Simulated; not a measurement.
# Phonon-limited resistivity of Ac (Fm-3m), part 2 of 4

Question: is the lattice of Ac (Fm-3m) stable, and if so, what are its coupling constant and resistivity?

DFT PBEsol, scalar-relativistic, plane waves, PAW.

So far. Step 3 (Ground state at the measured cell): Against step 2 (now occupations Methfessel-Paxton and smearing width 0.2 eV), the free energy moves by +4.7 meV an atom. Step 4 (Phonons: q 2×2×2, k 6×6×6): Among the solved wavevectors the lowest mode, translations apart, is 43.8 cm⁻¹, so these are real on this k mesh.

## Step 5: Coupling and resistivity: q 2×2×2, k 6×6×6, scattering 8×8×8

A first run on coarse meshes.

Contents of input.yaml:

```yaml
crystal:
  lattice:
    - [0.0, 2.6555, 2.6555]
    - [2.6555, 0.0, 2.6555]
    - [2.6555, 2.6555, 0.0]
  atoms:
    - { symbol: Ac, position: [0.0, 0.0, 0.0] }
kpoints:
  mp_grid: { grid: [6, 6, 6] }
hamiltonian:
  xc: pbesol
scf:
  occupations: { method: methfessel_paxton, width: 0.2 }
output:
  eigenvalues: true
phonons:
  method: dfpt
  qmesh: [2, 2, 2]
  temperatures: { t_max: 400, t_step: 50 }
  qpath:
    path:
      - [[0.0, 0.0, 0.0], [0.5, 0.0, 0.5], [0.625, 0.25, 0.625]]
      - [[0.375, 0.375, 0.75], [0.0, 0.0, 0.0], [0.5, 0.5, 0.5], [0.5, 0.25, 0.75], [0.5, 0.0, 0.5]]
    npoints: 10
  electrical_resistivity:
    mesh: [8, 8, 8]
    temperatures: [20.0, 50.0, 77.0, 100.0, 150.0, 200.0, 300.0, 400.0]
  superconductivity: { mesh: [8, 8, 8], eliashberg_equations: false }
  electron_occupations: "off"
  masses: [{ species: Ac, mass: 227.028 }]
```

Command:

```console
$ dft run input.yaml --threads 4 --pin off --max-ram 10240MiB --backend cpu --events-out ev --progress --plain --runs-dir out
```

Numbers of over 12 decimals in the logs are rounded to 6 here.

What it wrote:

```text
[...]
Crystal: 1 atoms, lattice volume = 37.451 Å³
Basis set: ecut = 590 eV, 1243 PW (Γ), exchange–correlation on 72×72×72 points (8 copies of the dense FFT grid, shifted against one another)
Bands: 15, of which v1, the nominal top of the filled ones, is band 11 counted from 1 (10 counted from 0)
Symmetry: 48 space group operations
k-points: 16 of 216
[...]
SCF iter   1: F=—  HF=-15858.365898 eV  |F-HF|=—  |Δ(HF+E_count)|=         —  Δρ=1.28e-2  dr2=8.85e-2  ethr=3.10e-3  ⟨swp⟩=7.8  Hψ=1536  notcnv=0
[...]
SCF iter   7: F=-15858.326451 eV  HF=-15858.326451 eV  |F-HF|=9.09e-12  |Δ(HF+E_count)|=  9.09e-11  S|Δr|=    0.00e0  Δρ=1.40e-7  dr2=2.60e-12  ethr=1.00e-12  ⟨swp⟩=9.9  Hψ=1730  notcnv=0
SCF 1 converged in 7 iterations: F = -15858.326451 eV  dr2 = 2.60e-12
[...]
SCF iter   1: F=—  HF=-15858.365898 eV  |F-HF|=—  |Δ(HF+E_count)|=         —  Δρ=1.28e-2  dr2=8.85e-2  ethr=3.10e-3  ⟨swp⟩=7.8  Hψ=1536  notcnv=0
[...]
SCF iter   7: F=-15858.326451 eV  HF=-15858.326451 eV  |F-HF|=0.00e0  |Δ(HF+E_count)|=  3.27e-11  S|Δr|=    0.00e0  Δρ=1.40e-7  dr2=2.62e-12  ethr=1.00e-12  ⟨swp⟩=3.9  Hψ=683  notcnv=0
SCF 2 converged in 7 iterations: F = -15858.326451 eV  dr2 = 2.62e-12
[...]
SCF converged after 7 iterations
[...]
Free energy (F): -15858.326451 eV
[...]
Internal energy: -15858.330436 eV  (E = F + TS)
E sigma→0 (E₀):  -15858.327447 eV
Entropy (-TS):   0.003985 eV (3.985 meV/atom)
Fermi energy:    15.262259 eV
[...]
--- Band table (eV; the first three rows and the last of 16) ---
  k-point 0: bands = [... 7 lower, 1.3178, 1.3178, 11.0429, 17.0451, 17.0451, 17.0451, 17.7818, 19.4699]
  k-point 1: bands = [... 7 lower, 1.2445, 1.2445, 12.0390, 16.0017, 17.2674, 17.2674, 18.7700, 18.7828]
  k-point 2: bands = [... 7 lower, 1.1030, 1.1030, 12.9877, 16.8786, 17.0017, 17.0017, 18.1443, 19.2095]
  k-point 15: bands = [... 7 lower, 0.1729, 0.4726, 13.8424, 14.7884, 17.5347, 17.8869, 19.9345, 20.0255]
[...]
ASR residual: 4.839e-4 → 0.000e0 eV/Å²; symmetrization residual: 6.791e-11 eV/Å²
  ASR residual per site (eV/Å²): 4.84e-4
  Γ frequencies (cm⁻¹): 0.00 0.00 0.00
--- Phonons (arbitrary-q DFPT): 3 irreducible q on the 2×2×2 mesh ---
[...]
interpolated dispersion: 62 rows × 3 modes
[...]
--- Electrical resistivity: potentials and phonons of a 2×2×2 supercell ---
  scattering by harmonic phonons alone, with no dipole-dipole term; scattering by other electrons, impurities, surfaces and spin disorder is left out, and so is spin–orbit coupling
  the resistivity is that of a variational response, whose dependence on the energy is improved iteratively
  at the Fermi level of each mesh (of a tensor a third of its trace):
           mesh   spin    states/(eV spin)  plasma energy (eV)         λ      λ_tr    ħω_log (meV)
          8×8×8                     0.8500              6.5313    1.0883    1.0408           7.327
          4×4×4                     0.8477              5.7517    1.1650    1.2978           7.205
  resistivity on the deck's mesh, µΩ·cm:
     T (K)       trace/3  mesh converged            xx            yy            zz    lowest order   relaxation time
     20.00     4.1659e-1              no     4.1659e-1     4.1659e-1     4.1659e-1       5.6960e-1         4.1708e-1
     50.00      3.6904e0              no      3.6904e0      3.6904e0      3.6904e0        3.8380e0          3.8467e0
     77.00      6.7091e0              no      6.7091e0      6.7091e0      6.7091e0        6.8040e0          7.0546e0
    100.00      9.1454e0              no      9.1454e0      9.1454e0      9.1454e0        9.2300e0          9.6373e0
    150.00      1.4255e1              no      1.4255e1      1.4255e1      1.4255e1        1.4351e1          1.5046e1
    200.00      1.9254e1              no      1.9254e1      1.9254e1      1.9254e1        1.9376e1          2.0334e1
    300.00      2.9115e1              no      2.9115e1      2.9115e1      2.9115e1        2.9310e1          3.0767e1
    400.00      3.8880e1              no      3.8880e1      3.8880e1      3.8880e1        3.9183e1          4.1105e1
  mean free path at 20 K (of a tensor a third of its trace): 214 nm by what each carries, 172 by the Fermi surface alone
  Hall coefficient in a weak field at 20 K (a third of the trace): -1.243e-10 m³/C (how far it moves between the two finest meshes is not known); by each state's relaxation time: -1.287e-10 m³/C; by a constant relaxation time: -9.367e-11 m³/C
[...]
the resistivity times a path that all electrons share, by the Fermi surface of the deck's mesh alone (a third of the trace): 7.157e-16 Ω·m²
  not converged in the mesh (λ; λ_tr; the resistivity at 20 K by 65.36 %; the resistivity at 50 K by 66.87 %; the resistivity at 77 K by 66.63 %; the resistivity at 100 K by 66.99 %; the resistivity at 150 K by 67.57 %; the resistivity at 200 K by 67.76 %; the resistivity at 300 K by 67.49 %; the resistivity at 400 K by 66.75 %): between neighbouring meshes, the two finest first, λ moves by 7.04 %, λ_tr by 24.70 % and the resistivity by up to 67.76 %; an estimate, no bound, puts it up to 5.1e-7 % above the Boltzmann equation's exact value after up to 5 iterations (at most 30 are made, fewer where the estimate is under 1.0e-6 % of each spin channel's own resistivity)
  vibrations of 8 cells: unjudged by the run; compare a larger repeat
  the changes of the potential over all sites missed a rigid shift's by 0.00 % (the site terms' by 0.02 %)
  between the force constants' wavevectors the phonons are obtained by Fourier interpolation alone: phonons.electron_occupations is off
--- Superconductivity: potentials and phonons of a 2×2×2 supercell ---
  pairing by harmonic phonons, in the closed forms alone; spin fluctuations are left out, and so is spin–orbit coupling
           mesh         λ    ħω_log (meV)  μ* declared at (meV)
          8×8×8    1.0883           7.327                7.834
          4×4×4    1.1650           7.205                7.693
  λ by the species' shares of the modes' patterns: Ac 1.0883
  transition temperature on the deck's mesh (K), isotropic and anisotropic, restricted to the Fermi surface (FSR) and over the full bandwidth (FBW), and the last with the density of states resolved in a narrower window:
        μ*   McMillan   Allen–Dynes      iso. FSR      iso. FBW    aniso. FSR    aniso. FBW  narrow window
      0.08      7.278         7.794             -             -             -             -              -
      0.10      6.700         7.134             -             -             -             -              -
      0.12      6.129         6.495             -             -             -             -              -
      0.13      5.847         6.182             -             -             -             -              -
      0.14      5.568         5.875             -             -             -             -              -
      0.16      5.019         5.275             -             -             -             -              -
      0.20      3.966         4.143             -             -             -             -              -
  not judged without the Eliashberg equations: between neighbouring meshes, the two finest first, λ moves by 7.04 %
  vibrations of 8 cells: unjudged by the run; compare a larger repeat
[...]
```

It took 10 s on 4 threads of Arm Neoverse V2, shared host; peak memory 0.66 GiB; 36 s of CPU time.

This step gave:

* resistivity at 300 K: 29.12 μΩ cm
* coupling constant λ: 1.088
* density of states at the Fermi level: 0.85 states/eV a spin and cell
* log mean phonon energy ħω_log: 7.327 meV
* transport coupling constant λ_tr: 1.041, 1.041, 1.041 (xx, yy, zz)
* Drude plasma energy: 6.531, 6.531, 6.531 eV (xx, yy, zz)
* resistivity times mean free path: 7.157, 7.157, 7.157 × 10⁻¹⁶ Ω m² (xx, yy, zz)
* second-moment phonon energy ħω₂: 7.834 meV
* coupling λ by branch: 0.364, 0.369, 0.355 (branches by rank of frequency)

Some points of the scattering mesh along the symmetry lines, up to three branches each (those of largest λ), at most 39 rows; the frequencies are those of the scattering step, which can differ from the solved and plainly interpolated ones; single rows converge slowly. Mode couplings:

```
   q1     q2     q3  branch  ħω (meV)    λ_q  half width (meV)
0.125      0  0.125       1      3.02  0.258            0.0063
0.125      0  0.125       2      3.02  0.258            0.0063
0.125      0  0.125       3      3.32  0.459            0.0135
 0.25      0   0.25       1      6.25  0.163             0.017
 0.25      0   0.25       2      6.25  0.163             0.017
 0.25      0   0.25       3      6.74  0.512            0.0622
0.375      0  0.375       1      8.94  0.197            0.0421
0.375      0  0.375       2      8.94  0.197            0.0421
0.375      0  0.375       3      9.54  0.394            0.0958
  0.5      0    0.5       1     10.01  0.362            0.0969
  0.5      0    0.5       2     10.01  0.362            0.0969
  0.5      0    0.5       3     10.63  0.175            0.0527
0.625   0.25  0.625       1      8.99  0.378            0.0814
0.625   0.25  0.625       2      9.82  0.252            0.0649
0.625   0.25  0.625       3      9.82    0.6             0.154
0.375  0.375   0.75       1      8.99  0.378            0.0814
0.375  0.375   0.75       2      9.82  0.252            0.0649
0.375  0.375   0.75       3      9.82    0.6             0.154
 0.25   0.25    0.5       1      6.37  0.284            0.0307
 0.25   0.25    0.5       2       7.5  0.291            0.0438
 0.25   0.25    0.5       3      8.48  0.447            0.0859
0.125  0.125   0.25       1      3.15  0.393            0.0104
0.125  0.125   0.25       2      4.05  0.292            0.0128
0.125  0.125   0.25       3      5.06  0.285            0.0194
0.125  0.125  0.125       1      2.08  0.392           0.00452
0.125  0.125  0.125       2      2.08  0.392           0.00452
0.125  0.125  0.125       3      3.35   0.33           0.00987
 0.25   0.25   0.25       1      3.84  0.324            0.0128
 0.25   0.25   0.25       2      3.84  0.324            0.0128
 0.25   0.25   0.25       3      6.19   0.25            0.0255
0.375  0.375  0.375       1      5.02  0.536             0.036
0.375  0.375  0.375       2      5.02  0.536             0.036
0.375  0.375  0.375       3      8.08   0.35             0.061
  0.5    0.5    0.5       1      5.43   1.08            0.0853
  0.5    0.5    0.5       2      5.43   1.08            0.0853
  0.5    0.5    0.5       3      8.75   0.38            0.0777
  0.5  0.375  0.625       1      7.49  0.482            0.0722
  0.5  0.375  0.625       2      7.91   0.51            0.0852
  0.5  0.375  0.625       3      9.45  0.403            0.0961
```

By its own test the run is not converged in the mesh. λ = 1.09 and 29.1 μΩ cm at 300 K. The run's own test puts 67 % between its two finest meshes on the component of the resistivity at 300 K that moves most, so it is not converged.

## Step 6: Electron–phonon run: q 2×2×2, k 8×8×8, scattering 12×12×12

The next rung changes the k mesh of the density and its response; the scattering mesh, which samples the Fermi surface.

input.yaml, the sections that differ from step 5:

```yaml
kpoints:
  mp_grid: { grid: [8, 8, 8] }
phonons:
  method: dfpt
  qmesh: [2, 2, 2]
  temperatures: { t_max: 400, t_step: 50 }
  qpath:
    path:
      - [[0.0, 0.0, 0.0], [0.5, 0.0, 0.5], [0.625, 0.25, 0.625]]
      - [[0.375, 0.375, 0.75], [0.0, 0.0, 0.0], [0.5, 0.5, 0.5], [0.5, 0.25, 0.75], [0.5, 0.0, 0.5]]
    npoints: 10
  electrical_resistivity:
    mesh: [12, 12, 12]
    temperatures: [20.0, 50.0, 77.0, 100.0, 150.0, 200.0, 300.0, 400.0]
  superconductivity: { mesh: [12, 12, 12], eliashberg_equations: false }
  masses: [{ species: Ac, mass: 227.028 }]
# crystal, hamiltonian, scf, output: as in step 5
```

What it wrote:

```text
[the first part of the log is left out]
  E_nonlocal   = 634.444853
  E_hartree    = 1101.654537
  E_xc         = -614.228816
  E_vxc        = -224.531751  (∫ρ·V_xc dr)
  E_paw        = -11479.387932  (= ΣΔE_a)
  E_vpaw       = -437.671823  (= ΣTr[D̂ρ^β])
  E_aug_tail   = 0.000800  (compensation charges beyond the density's cutoff)
  E_ewald      = -2741.008407
  E_core_change = 0.237809  (= ΣΔE_core)
  E_smearing   = -0.006444  (= −TS)
  E_closure    = 0.000000  (closes the sum)
  Σ components = -15858.332275   (vs F -15858.332275, Δ=0.00e0)
--- Band table (eV; the first three rows and the last of 29) ---
  k-point 0: bands = ["-58.9291", "-58.9291", "-58.9253", "-58.9253", "-58.9253", "-19.9828", "1.3022", "1.3022", "1.3022", "11.0439", "17.0336", "17.0336", "17.0336", "17.7593", "19.4615"]
  k-point 1: bands = ["-58.9291", "-58.9291", "-58.9252", "-58.9252", "-58.9252", "-19.9545", "0.9061", "1.2591", "1.2591", "11.6555", "16.1897", "17.1899", "17.1899", "18.7327", "18.9282"]
  k-point 2: bands = ["-58.9291", "-58.9291", "-58.9251", "-58.9249", "-58.9249", "-19.8851", "0.0831", "1.1575", "1.1575", "12.7199", "16.0605", "17.2175", "17.2175", "18.4407", "18.8155"]
  k-point 28: bands = ["-58.9292", "-58.9288", "-58.9248", "-58.9248", "-58.9241", "-19.7187", "-0.1605", "-0.1605", "0.4415", "14.4436", "16.0433", "16.0433", "17.0332", "19.9973", "19.9973"]
--- Phonons (Γ-DFPT): 1 representative perturbation + reference (Σ response iterations 4) ---
  ASR residual: 1.538e-4 → 0.000e0 eV/Å²; symmetrization residual: 9.337e-11 eV/Å²
  ASR residual per site (eV/Å²): 1.54e-4
  Γ frequencies (cm⁻¹): 0.00 0.00 0.00
--- Phonons (arbitrary-q DFPT): 3 irreducible q on the 2×2×2 mesh ---
  q = [0.0000, 0.0000, 0.0000] (star 1, of the zone-centre solve; hermiticity 6.26e-9, symmetrization 6.07e-7): 0.00 0.00 0.00
  q = [0.0000, 0.0000, -0.5000] (star 4, 1 solved perturbation on 150 of 512 k-point pairs; hermiticity 1.06e-12, symmetrization 1.89e-11): -29.19 -29.19 87.56
  q = [0.0000, -0.5000, -0.5000] (star 3, 2 solved perturbations in 154 linear systems a pass and spin channel, the states on 95 of 512 k-point pairs; hermiticity 1.14e-12, symmetrization 1.89e-12): 50.70 50.70 107.15
  sum rule: each row above includes the acoustic sum rule's correction from the zone centre's row sums; it moved no ω² by more than (0.43 cm⁻¹)²
  mesh force constants: q→R imaginary residual 0.00e0; ASR residual 1.538e-4 → 0.000e0 eV/Å²; symmetrization residual 2.665e-15 eV/Å²
  interpolated dispersion: 62 rows × 3 modes
  density of states and harmonic sums: on the 20×20×20 q-mesh, interpolated from the force constants of a 2×2×2 supercell (no non-analytic term)
  largest difference from the sums on the solved wave vectors: F 7.76e-2 eV, S 2.71e-4 and C_V 7.79e-5 eV/K
  zero-point energy: 0.008633 eV/cell   skipped modes (ω ≤ 0): 146, of them read as no rigid motion or as one in doubt: 143 (4.780e-1 modes/cell left out, lowest -29.19 cm⁻¹)   left out of the sums: 1.59e-1 of the cell's modes: C_V's classical limit lies that fraction below 3 k_B per atom; for a crystal, a wire or a layer, F and S can be off by more, and a phonons.interpolated_qmesh denser along its periods is the remedy for the sampling
Error: electrical resistivity: the mode of lowest frequency at the wavevector [0.0000, 0.0000, -0.5000] is imaginary, -29.19 cm⁻¹ (written negative): the force constants describe an unstable lattice; relax the structure, enlarge phonons.supercell (under dfpt, kpoints.mp_grid), or, with a block electrical_resistivity or superconductivity, name a file of force constants under which the crystal is stable (phonons.electron_phonon_force_constants)
The harmonic force constants that this run solved are whole in <dir>
```

Wall time 12 s (4 threads); peak memory 0.82 GiB.

The run ended with an error.

The program's message: “electrical resistivity: the mode of lowest frequency at the wavevector [0.0000, 0.0000, -0.5000] is imaginary, -29.19 cm⁻¹ (written negative): the force constants describe an unstable lattice; relax t …”

The run stops because a mode is imaginary on the scattering mesh, where no scattering rate is defined; denser k meshes, other smearings and, between solved wavevectors, finer q meshes show whether the instability is real.

(Continued in part 3 of 4.)

[Logs are printed without paths, hosts, clocks, repeated set-up lines and the standing remarks that a program may print on its own settings, such as how far it seeks lower states.]

[Hosts, paths, dates, database ids (printed as entryN), source tags and the programs' standing remarks are cut or masked in the printed files.]
